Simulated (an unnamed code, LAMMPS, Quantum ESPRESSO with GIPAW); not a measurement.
# Melt-quench, DFT and GIPAW on a model fluorine-bearing aluminosilicate glass, part 3 of 3

LAMMPS, the unnamed code and Quantum ESPRESSO with GIPAW; PBE.

So far. Step 3 (Electric field gradients): ELF in the ac plane at fractional y = 0.739, with atoms of Al and Na and F and O within 0.2 Å of it. It is the smooth field of the valence electrons, not physical close to the nuclei.

## 5. GIPAW: job nmr

Level of this step: DFT, PBE, plane-wave PAW (pslibrary 1.0.0 recipes), scalar-relativistic, GIPAW shieldings (Quantum ESPRESSO with GIPAW).

Linear response to a magnetic field of long wavelength gives the induced current, and from it the shielding tensor of every atom at once.

File nmr.in:

```
&inputgipaw
  job = 'nmr'
  prefix = 'x'
  tmp_dir = './tmp/'
  restart_mode = 'from_scratch'
  verbosity = 'low'
  q_gipaw = 0.01
  spline_ps = .true.
  conv_threshold = 1.0d-12
  use_nmr_macroscopic_shape = .false.
  pawproj(1) = .true.
  pawproj(2) = .true.
  pawproj(3) = .true.
  pawproj(4) = .true.
  pawproj(5) = .true.
/
```

Run with:

```bash
$ mpirun -np 4 gipaw.x -in nmr.in > nmr.out
```

The program printed:

```text
[banner, memory and clock lines left out]
[a note of our patched build left out]

     Parallelizing q-star over 1 images

     IMPORTANT: XC functional enforced from input :
     Exchange-correlation= PBE
                           (   1   4   3   4   0   0   0)
     Any further DFT definition will be discarded
     Please, verify this is what you really want

[...]
alpha_pv=     99.3354 eV

     spline_ps is .false., expect some extrapolation errors

     q-space interpolation up to    84.00 Rydberg

     GIPAW job: nmr
     NMR macroscopic correction: no
[...]
Computing the magnetic susceptibility     isolve=0    ethr=  0.1000E-11
     Starting from scratch
     k-point #    1 of     1      pool #  1

     End of magnetic susceptibility calculation

     f-sum rule (1st term):
          -189.3631          0.1110          0.1000
             0.1110       -189.3871          0.1155
             0.1005          0.1156       -189.3824

     f-sum rule (2nd term):
            -7.7014         -0.0125         -0.0154
            -0.0127         -7.7094         -0.0034
            -0.0151         -0.0037         -7.6886

     f-sum rule (should be  -197.0411):
          -197.0645          0.0985          0.0846
             0.0983       -197.0965          0.1121
             0.0855          0.1119       -197.0709

[... susceptibilities left out ...]
     Contributions to the NMR chemical shifts: -------------------------------

     Macroscopic shape contribution in ppm:                    0.00
             0.0000          0.0000          0.0000
             0.0000          0.0000          0.0000
             0.0000          0.0000          0.0000

     Core contribution in ppm:

     Atom  1  Si  pos: (  0.716876  0.205691  0.170234)  core sigma:         837.79
     Atom  2  Si  pos: (  0.154211  0.374973  0.080744)  core sigma:         837.79
     Atom  3  Si  pos: (  0.847013  0.221761  0.769839)  core sigma:         837.79
     Atom  4  Si  pos: (  0.061732  0.083821  0.283865)  core sigma:         837.79
     Atom  5  Al  pos: (  0.862231  0.799699  0.610309)  core sigma:         766.76
     Atom  6  Al  pos: (  0.960312  0.716868  0.050119)  core sigma:         766.76
     Atom  7  Al  pos: (  0.500694  0.518902  0.116444)  core sigma:         766.76
     Atom  8  Al  pos: (  0.635696  0.795883  0.304224)  core sigma:         766.76
     Atom  9  Na  pos: (  0.267444  0.705622  0.431476)  core sigma:         377.27
     Atom 10  Na  pos: (  0.988958  0.447165  0.379083)  core sigma:         377.27
     Atom 11  Na  pos: (  0.143892  0.557951  0.736115)  core sigma:         377.27
     Atom 12  Na  pos: (  0.535799  0.846849  0.746220)  core sigma:         377.27
     Atom 13  Na  pos: (  0.379956  0.203160  0.406995)  core sigma:         377.27
     Atom 14  Na  pos: (  0.186196  0.069368  0.699370)  core sigma:         377.27
     Atom 15  Na  pos: (  0.474737  0.414512  0.683808)  core sigma:         377.27
     Atom 16  F   pos: (  0.798256  0.706060  0.190200)  core sigma:         306.42
     Atom 17  F   pos: (  0.756482  0.345925  0.651621)  core sigma:         306.42
     Atom 18  F   pos: (  0.250904  0.434237  0.519417)  core sigma:         306.42
     Atom 19  F   pos: (  0.304007  0.751196  0.699479)  core sigma:         306.42
     Atom 20  F   pos: (  0.435825  0.158159  0.667220)  core sigma:         306.42
     Atom 21  F   pos: (  0.554212  0.572956  0.884545)  core sigma:         306.42
     Atom 22  F   pos: (  0.996903  0.694854  0.490157)  core sigma:         306.42
     Atom 23  O   pos: (  0.685120  0.794902  0.504255)  core sigma:         271.07
     Atom 24  O   pos: (  0.768166  0.198765 -0.022017)  core sigma:         271.07
     Atom 25  O   pos: (  0.888020  0.207309  0.269705)  core sigma:         271.07
     Atom 26  O   pos: (  0.896427  0.068821  0.669024)  core sigma:         271.07
     Atom 27  O   pos: (  0.013647  0.295997  0.858643)  core sigma:         271.07
[...]
Na     11    anisotropy:     11.95    eta:    0.7787
[...]
Atom 12  Na  pos: (  0.535799  0.846849  0.746220)  Total sigma:         550.97
[...]
Na     12    anisotropy:     17.00    eta:    0.9509
[...]
Atom 13  Na  pos: (  0.379956  0.203160  0.406995)  Total sigma:         550.97
[...]
Atom 14  Na  pos: (  0.186196  0.069368  0.699370)  Total sigma:         541.56
[...]
Na     14    anisotropy:     10.40    eta:    0.3063
[...]
Atom 15  Na  pos: (  0.474737  0.414512  0.683808)  Total sigma:         554.04
[...]
Na     15    anisotropy:     27.95    eta:    0.9296
[...]
Atom 16  F   pos: (  0.798256  0.706060  0.190200)  Total sigma:         308.20
[...]
F      16    anisotropy:     75.77    eta:    0.1427
[...]
Atom 17  F   pos: (  0.756482  0.345925  0.651621)  Total sigma:         298.35
[...]
F      17    anisotropy:    101.50    eta:    0.1458
[...]
Atom 18  F   pos: (  0.250904  0.434237  0.519417)  Total sigma:         391.57
[...]
F      18    anisotropy:     24.52    eta:    0.8798
[...]
Atom 19  F   pos: (  0.304007  0.751196  0.699479)  Total sigma:         385.55
[...]
F      19    anisotropy:    -25.01    eta:    0.1911
[...]
Atom 20  F   pos: (  0.435825  0.158159  0.667220)  Total sigma:         390.68
[...]
F      20    anisotropy:     18.19    eta:    0.4480
[...]
Atom 21  F   pos: (  0.554212  0.572956  0.884545)  Total sigma:         336.30
[...]
F      21    anisotropy:     60.72    eta:    0.3196
[...]
Atom 22  F   pos: (  0.996903  0.694854  0.490157)  Total sigma:         335.13
[...]
F      22    anisotropy:     54.73    eta:    0.1856
[...]
Atom 23  O   pos: (  0.685120  0.794902  0.504255)  Total sigma:         258.41
[...]
O      23    anisotropy:     55.10    eta:    0.6078
[...]
Atom 24  O   pos: (  0.768166  0.198765 -0.022017)  Total sigma:         200.99
[...]
O      24    anisotropy:     89.37    eta:    0.1555
[...]
Atom 25  O   pos: (  0.888020  0.207309  0.269705)  Total sigma:         188.78
[...]
O      25    anisotropy:     67.98    eta:    0.0217
[...]
Atom 26  O   pos: (  0.896427  0.068821  0.669024)  Total sigma:         224.12
[...]
O      26    anisotropy:     60.09    eta:    0.5879
[...]
Atom 27  O   pos: (  0.013647  0.295997  0.858643)  Total sigma:         204.96
[...]
O      27    anisotropy:     70.24    eta:    0.1447
[...]
Atom 28  O   pos: (  0.325459  0.441324  0.022194)  Total sigma:         222.49
[...]
O      28    anisotropy:     72.31    eta:    0.2659
[...]
Atom 29  O   pos: (  0.477889  0.673512  0.251545)  Total sigma:         261.18
[...]
O      29    anisotropy:    -37.90    eta:    0.9970
[...]
Atom 30  O   pos: (  0.053631  0.518078  0.163301)  Total sigma:         214.87
[...]
O      30    anisotropy:     64.70    eta:    0.4588
[...]
Atom 31  O   pos: (  0.052706  0.871243  0.145314)  Total sigma:         222.03
[...]
O      31    anisotropy:     67.02    eta:    0.1078
[...]
Atom 32  O   pos: (  0.613907  0.364562  0.204011)  Total sigma:         222.76
[...]
O      32    anisotropy:     96.49    eta:    0.0702
[...]
Atom 33  O   pos: (  0.876603  0.695572  0.788655)  Total sigma:         246.06
[...]
O      33    anisotropy:     60.38    eta:    0.3455
[...]
Atom 34  O   pos: (  0.610159  0.053396  0.221485)  Total sigma:         220.69
[...]
O      34    anisotropy:     82.55    eta:    0.2316
[...]
Atom 35  O   pos: (  0.154668  0.037395  0.439826)  Total sigma:         210.10
[...]
O      35    anisotropy:     65.08    eta:    0.3043
[...]
Atom 36  O   pos: (  0.177366  0.224601  0.199439)  Total sigma:         191.53
[...]
O      36    anisotropy:     86.54    eta:    0.1575
[...]
```

This build of gipaw.x prints that it isn't audited and that its numbers are no references by themselves.

The f-sum rule, a check on cutoff and mesh, is missed by at most 0.055 electrons on its diagonal, or 0.002 an atom. Its off-diagonal terms don't vanish on a single k-point.

## 6. NMR parameters atom by atom

To read the numbers as a spectroscopist would, each atom is sorted by its first and second neighbours.

To turn shieldings into shifts, lines fitted to measured solids are used. 23Na: δ = (558.5 − σ) / 1.367, zero at aqueous Na+, fitted to 5 measured sites in Na2S, Na2Si2O5, NaCl, NaF and NaOH, with a scatter of 2.9 ppm (standard error over the points kept); 17O: δ = (263.5 − σ) / 1.182, zero at liquid water, fitted to 7 measured sites in Al2O3, Li2SO4·H2O, MgO, Na2Si2O5 and SiO2, with a scatter of 5.0 ppm (standard error over the points kept). Those crystals were relaxed in atoms and cell by the unnamed code on the PAW set used for this model (soft_1). The σ that goes into the lines is σ_iso plus the shape term of a spherical sample, 6.8 ppm here. No line is used for 19F: its fit to 4 measured sites scatters by 11 ppm, over our bar. Of the shifts, some of 23Na (fitted from 7.17 to 49.8 ppm) lie beyond the fitted range, where the error can exceed the scatter.

The shieldings hold no macroscopic shape term. Neighbours count within bond cut-offs, each next neighbour once, also across a shared edge; Qn counts bridges to any network cation, and angles are those at anions between two network cations; modifiers count anions within a fixed reach (Li 2.6, Na and Ca 3.0, Sr 3.2, Ba 3.4, K 3.45 Å to O), and bonds to H stay out of an anion's mean; (×n) marks like atoms. Qn is a tetrahedron with n bridging anions; a number in brackets is a coordination number. C_Q is for 27Al, 23Na and 17O.

| atom | surroundings | further | mean bond (Å) | bridge angle (°) | σ_iso (ppm) | span (ppm) | δ_iso (ppm) | C_Q (MHz) | η_Q |
| --- | --- | --- | --- | --- | --- | --- | --- | --- | --- |
| Si1 | Q4 | O4; next 2 Al, 2 Si | 1.645 | 143 | 417.9 | 82.8 | - | - | - |
| Si2 | Q4 | O4; next 2 Al, 2 Si | 1.636 | 137 | 410.1 | 61.7 | - | - | - |
| Si3 | Q3 | FO3; next 1 Al, 2 Si | 1.628 | 145 | 424.4 | 76.7 | - | - | - |
| Si4 | Q3 | O4; next 1 Al, 2 Si | 1.645 | 140 | 409.3 | 157.3 | - | - | - |
| Al5 | Al[4] | FO3; next 2 Al, 1 Si | 1.752 | 142 | 491.3 | 71.2 | - | -10.38 | 0.68 |
| Al6 | Al[4] | FO3; next 2 Al, 2 Si | 1.756 | 146 | 498.5 | 87.7 | - | 14.04 | 0.36 |
| Al7 | Al[4] | FO3; next 1 Al, 2 Si | 1.760 | 134 | 493.1 | 61.9 | - | -7.42 | 0.84 |
| Al8 | Al[4] | FO3; next 3 Al, 1 Si | 1.766 | 138 | 489.7 | 112.6 | - | 17.34 | 0.32 |
| Na9 | Na[5] | F3O2 | 2.363 | - | 541.5 | 30.8 | 7.4 | 3.84 | 0.56 |
| Na10 | Na[5] | F2O3 | 2.468 | - | 554.8 | 27.9 | -2.3 | -2.91 | 0.22 |
| Na11 | Na[6] | F3O3 | 2.405 | - | 533.6 | 15.1 | 13.2 | -1.55 | 0.24 |
| Na12 | Na[4] | F3O | 2.355 | - | 551.0 | 22.4 | 0.5 | 2.28 | 0.80 |
| Na13 | Na[6] | F2O4 | 2.538 | - | 551.0 | 11.5 | 0.5 | -1.78 | 0.94 |
| Na14 | Na[5] | F2O3 | 2.375 | - | 541.6 | 11.5 | 7.4 | -1.68 | 0.44 |
| Na15 | Na[5] | F4O | 2.413 | - | 554.0 | 36.6 | -1.7 | -4.06 | 0.99 |
| F16 | bridging Al-F-Al | - | 1.818 | 152 | 308.2 | - | - | - | - |
| F17 | non-bridging Si-F | near 1 Na | 1.630 | - | 298.3 | - | - | - | - |
| F18 | free F | near 5 Na | 2.358 | - | 391.6 | - | - | - | - |
| F19 | free F | near 4 Na | 2.204 | - | 385.6 | - | - | - | - |
| F20 | free F | near 4 Na | 2.240 | - | 390.7 | - | - | - | - |
| F21 | non-bridging Al-F | near 2 Na | 1.736 | - | 336.3 | - | - | - | - |
| F22 | non-bridging Al-F | near 3 Na | 1.755 | - | 335.1 | - | - | - | - |
| O23 | bridging Al-O-Al | near 1 Na | 1.735 | 135 | 258.4 | - | -1.5 | -3.07 | 0.58 |
| O24 | bridging Si-O-Si | - | 1.651 | 152 | 201.0 | - | 47.1 | -6.51 | 0.21 |
| O25 | bridging Si-O-Si | near 1 Na | 1.682 | 132 | 188.8 | - | 57.5 | -5.56 | 0.45 |
| O26 | bridging Al-O-Si | near 1 Na | 1.686 | 143 | 224.1 | - | 27.6 | -4.81 | 0.34 |
| O27 | bridging Si-O-Si | near 2 Na | 1.665 | 140 | 205.0 | - | 43.8 | -5.79 | 0.40 |
| O28 | bridging Al-O-Si | near 2 Na | 1.708 | 136 | 222.5 | - | 28.9 | -4.20 | 0.59 |
| O29 | bridging Al-O-Al | near 1 Na | 1.737 | 122 | 261.2 | - | -3.8 | -2.85 | 0.74 |
| O30 | bridging Al-O-Si | near 1 Na | 1.701 | 135 | 214.9 | - | 35.4 | -4.12 | 0.50 |
| O31 | bridging Al-O-Si | - | 1.673 | 151 | 222.0 | - | 29.3 | -4.63 | 0.16 |
| O32 | bridging Al-O-Si | near 1 Na | 1.694 | 145 | 222.8 | - | 28.7 | -4.64 | 0.19 |
| O33 | bridging Al-O-Al | near 1 Na | 1.728 | 147 | 246.1 | - | 9.0 | -3.07 | 0.82 |
| O34 | bridging Al-O-Si | near 1 Na | 1.693 | 145 | 220.7 | - | 30.5 | -4.70 | 0.06 |
| O35 | non-bridging Si-O | near 3 Na | 1.576 | - | 210.1 | - | 39.4 | -2.86 | 0.31 |
| O36 | bridging Si-O-Si | near 2 Na | 1.656 | 137 | 191.5 | - | 55.1 | -5.19 | 0.31 |

Gathered by surroundings (P_Q = |C_Q| (1 + η²/3)^½):

| nucleus | surroundings | atoms | scale | mean (ppm) | range (ppm) | mean P_Q (MHz) |
| --- | --- | --- | --- | --- | --- | --- |
| 29Si | Q4 | 2 | σ_iso | 414.0 | 410.1 to 417.9 | - |
| 29Si | Q3 | 2 | σ_iso | 416.8 | 409.3 to 424.4 | - |
| 27Al | Al[4] | 4 | σ_iso | 493.1 | 489.7 to 498.5 | 12.84 |
| 19F | non-bridging Si-F | 1 | σ_iso | 298.3 | - | - |
| 19F | bridging Al-F-Al | 1 | σ_iso | 308.2 | - | - |
| 19F | non-bridging Al-F | 2 | σ_iso | 335.7 | 335.1 to 336.3 | - |
| 19F | free F | 3 | σ_iso | 389.3 | 385.6 to 391.6 | - |
| 23Na | Na[6] | 2 | δ_iso | 6.9 | 0.5 to 13.2 | 1.79 |
| 23Na | Na[5] | 4 | δ_iso | 2.7 | -2.3 to 7.4 | 3.34 |
| 23Na | Na[4] | 1 | δ_iso | 0.5 | - | 2.51 |
| 17O | bridging Si-O-Si | 4 | δ_iso | 50.9 | 43.8 to 57.5 | 5.88 |
| 17O | non-bridging Si-O | 1 | δ_iso | 39.4 | - | 2.91 |
| 17O | bridging Al-O-Si | 6 | δ_iso | 30.1 | 27.6 to 35.4 | 4.61 |
| 17O | bridging Al-O-Al | 3 | δ_iso | 1.2 | -3.8 to 9.0 | 3.24 |

Simulated spectrum: 23Na fast MAS, 18.8 T (211.9 MHz), central transition to second order, lines broadened by 5 ppm; rigid lattice, with dipolar and J couplings and satellite transitions left out.

δ (ppm), intensity and a bar:
```
     34.6       0.00 
     32.2       0.00 
     29.8       0.00 
     27.3       0.00 
     24.9       0.01 
     22.5       0.01 
     20.1       0.01 
     17.6       0.04 #
     15.2       0.15 ####
     12.8       0.38 ############
     11.8       0.43 #############
     10.3       0.38 ############
      7.9       0.38 ###########
      5.5       0.51 ###############
      3.1       0.44 #############
      0.6       0.61 ##################
     -1.8       0.95 #############################
     -2.8       1.00 ##############################
     -4.2       0.93 ############################
     -6.6       0.64 ###################
     -9.1       0.43 #############
    -11.5       0.29 #########
    -13.9       0.23 #######
    -16.4       0.17 #####
    -18.8       0.10 ###
    -21.2       0.07 ##
    -23.6       0.05 ##
    -26.1       0.04 #
    -28.5       0.02 #
    -30.9       0.01 
    -33.4       0.00 
    -35.8       0.00 
    -38.2       0.00 
    -40.6       0.00 
    -43.1       0.00 
    -45.5       0.00 
    -47.9       0.00 
    -50.1       0.00
```

Well-separated maxima, weaker and overlapping ones left out (ppm: height): 11.8: 0.43, 5.5: 0.51, -2.8: 1.00.

Simulated spectrum: 17O fast MAS, 16.4 T (94.7 MHz), central transition to second order, lines broadened by 8 ppm; rigid lattice, with dipolar and J couplings and satellite transitions left out.

δ (ppm), intensity and a bar:
```
     90.4       0.00 
     86.1       0.00 
     81.8       0.00 
     77.6       0.00 
     73.3       0.00 
     69.0       0.00 
     64.7       0.01 
     60.4       0.02 
     56.1       0.05 #
     51.8       0.11 ###
     47.5       0.19 ######
     43.2       0.28 ########
     38.9       0.45 #############
     34.6       0.65 ###################
     30.3       0.74 ######################
     26.0       0.87 ##########################
     21.7       1.00 ##############################
     21.0       1.00 ##############################
     17.5       0.95 ############################
     13.2       0.87 ##########################
      8.9       0.83 #########################
      4.6       0.70 #####################
      0.3       0.55 ################
     -4.0       0.52 ################
     -7.9       0.57 #################
     -8.3       0.57 #################
    -12.6       0.42 ############
    -16.9       0.18 #####
    -21.2       0.05 ##
    -25.5       0.02 #
    -29.8       0.01 
    -34.1       0.01 
    -38.4       0.00 
    -42.6       0.00 
    -46.9       0.00 
    -51.2       0.00 
    -55.5       0.00 
    -59.5       0.00
```

Well-separated maxima, weaker and overlapping ones left out (ppm: height): 21.0: 1.00, -7.9: 0.57.

## 7. Summary of results

- non-bridging anions per network cation: 0.50
- 29Si in Q4: 2 atoms, mean σ_iso 414.0 ppm
- 29Si in Q3: 2 atoms, mean σ_iso 416.8 ppm
- 27Al, Al with 4 neighbours: 4 atoms, mean σ_iso 493.1 ppm, mean P_Q 12.84 MHz
- 19F, non-bridging Si-F: 1 atom, mean σ_iso 298.3 ppm
- 19F, bridging Al-F-Al: 1 atom, mean σ_iso 308.2 ppm
- 19F, non-bridging Al-F: 2 atoms, mean σ_iso 335.7 ppm
- 19F, free F: 3 atoms, mean σ_iso 389.3 ppm
- 23Na, Na with 6 neighbours: 2 atoms, mean δ_iso 6.9 ppm, mean P_Q 1.79 MHz
- 23Na, Na with 5 neighbours: 4 atoms, mean δ_iso 2.7 ppm, mean P_Q 3.34 MHz
- 23Na, Na with 4 neighbours: 1 atom, mean δ_iso 0.5 ppm, mean P_Q 2.51 MHz
- 17O, bridging Si-O-Si: 4 atoms, mean δ_iso 50.9 ppm, mean P_Q 5.88 MHz
- 17O, non-bridging Si-O: 1 atom, mean δ_iso 39.4 ppm, mean P_Q 2.91 MHz
- 17O, bridging Al-O-Si: 6 atoms, mean δ_iso 30.1 ppm, mean P_Q 4.61 MHz
- 17O, bridging Al-O-Al: 3 atoms, mean δ_iso 1.2 ppm, mean P_Q 3.24 MHz

In words: The 36 atoms fall into 14 classes of surroundings; 29Si covers σ_iso 409.3 to 424.4 ppm over Q4 and Q3. The mean 29Si shift (read from the shieldings) (their first shells also differ in F and O) doesn't fall clearly at every step from Q3 to Q4 here (+2.8 ppm per bridge), as the usual order would have it. The 23Na classes overlap, and bond length explains only part of their spread (correlation with the shift -0.41 over 7 atoms). Non-bridging oxygens have smaller couplings than bridging ones (mean P_Q 2.9 against 4.7 MHz), as their bonds to the modifiers are more ionic. Al-O-Si bridges have a mean P_Q of 4.6 MHz and Si-O-Si bridges 5.9 MHz, the drop that parts them in ¹⁷O MQMAS. The cell grew by 11.5 % in volume. A cell this small, quenched at 50 K/ps, samples local units but gives no reliable shares of them. Strain and the lack of motion tend to raise the couplings of tetrahedral and modifier sites above measured ones. In tests on four oxide crystals this set-up gave field gradients 4 to 9 % above those of a second PAW code at oxygen, and 6 % below at Al in corundum. The response used a single k-point, (¼, ¼, ¼). In tests on three oxide cells of about 25 atoms that left errors of 1 to 3.5 ppm on Si and Al, under 1 ppm on B, Li and H and 5 to 12 ppm on O (r.m.s., against a shifted 2×2×2 mesh); other nuclei were not tested. Spans missed by up to 10 ppm on Si and Al and by tens of ppm on O, so none are given for anions.

[Banner, clock, file and message-heading lines were taken out of the pw.x and gipaw.x logs.]

[Logs are printed without paths, hosts, clocks, repeated set-up lines and the standing remarks that a program may print on its own settings, such as how far it seeks lower states.]

[Hosts, paths, dates, database ids (printed as entryN), source tags and the programs' standing remarks are cut or masked in the printed files.]

[Where a shifted k mesh is named, it is that of the shielding runs; field gradients and relaxations by the unnamed code can have run on the unshifted mesh.]

[This study's Quantum ESPRESSO runs used a patched development version (8.0dev).]
